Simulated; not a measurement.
# 2H-TaOS bilayer, 2H (AA'): dipole of the cell against applied field, fitted and tested on a withheld row

System: 2H-TaOS bilayer, 2H (AA'), 2 S, 2 Ta and 2 O in the cell. Cell as run: a = 3.133, b = 3.133, c = 26.363 Å, angles 90.0, 90.0, 120.0°, 6 atoms. From the study “2H-TaOS bilayer (2H stacking) in a perpendicular field”.

Method: plane-wave DFT, r2SCAN-D4, built-in PAW; response to a field along the normal, atoms held. The program's warnings: stability check not made and xc potential rough in thin density. There is no gap over 0.03 eV, with or without the field. For an open d or f shell that can be the fault of a semilocal functional without a Hubbard term. Spin-orbit coupling is left out, which matters for the bands of elements this heavy.

Results; the value marked ? is withheld:

| applied field (V/Å) | dipole of the cell (e·Å) |
| --- | --- |
| -0.25 | -0.1191 |
| -0.03 | -0.0173 |
| 0 | -0.0034 |
| 0.03 | 0.0105 |
| 0.15 | 0.0661 |
| 0.25 | ? |

**Question.** What dipole of the cell should the row at applied field = 0.25 V/Å hold? Fit a suitable law to the other rows.

**Law.** In a weak field the induced dipole is proportional to the field, so the points should lie on a straight line whose intercept is the permanent dipole. In symbols, p = c0 + c1 F, with dipole of the cell in e·Å.

**Fit.** Least squares on 5 rows: the means are -0.02 for F and -0.01264 for the value; the sums about the means are Sxx = 0.0848 and Sxy = 0.03926. So c1 = Sxy/Sxx = 0.462972 and c0 = -0.01264 − c1 × (-0.02) = -0.0033806.

```csv
applied field (V/Å),computed,fit,computed − fit
-0.25,-0.1191,-0.11912,0.00002
-0.03,-0.0173,-0.01727,-0.00003
0,-0.0034,-0.00338,-0.00002
0.03,0.0105,0.01051,-0.00001
0.15,0.0661,0.06607,0.00003
```

The slope, 0.463 e Å²/V, is the response of the cell; times 14.40 eV Å it is a polarisability volume α of 6.67 Å³. Over the cell's area of 8.499 Å², 4πα/A = 9.86 Å, which in a slab model is d (1 − 1/ε).

**Prediction.** At applied field = 0.25 V/Å the law predicts 0.11236 e·Å. The computed value is 0.1125 e·Å, 0.00014 above the prediction (0.1 % of it). The row lies beyond the fitted rows, so this is an extrapolation. The miss is 5.5 times the rms residual of the fit, 0.00003.

Measured cost of this study's runs, whether or not they are used above (r2SCAN-D4, spin-polarised, TaSO, 6 atoms, k-mesh 18×18×1, cutoff 500 eV), all on 4 threads of Intel Xeon Platinum 8488C (Sapphire Rapids), shared host:

| run | runs | wall time |
| --- | --- | --- |
| SCF, bands and DOS | 2 | 77 to 79 s each |
| SCF and bands | 4 | 60 to 64 s each |

[Logs are printed without paths, hosts, clocks, repeated set-up lines and the standing remarks that a program may print on its own settings, such as how far it seeks lower states.]

[Hosts, paths, dates, database ids (printed as entryN), source tags and the programs' standing remarks are cut or masked in the printed files.]

[Maps of the electrostatic potential energy from the program leave out the sawtooth potential of an applied field or a dipole correction, so their vacuum need not be flat; planar profiles and work functions include it.]
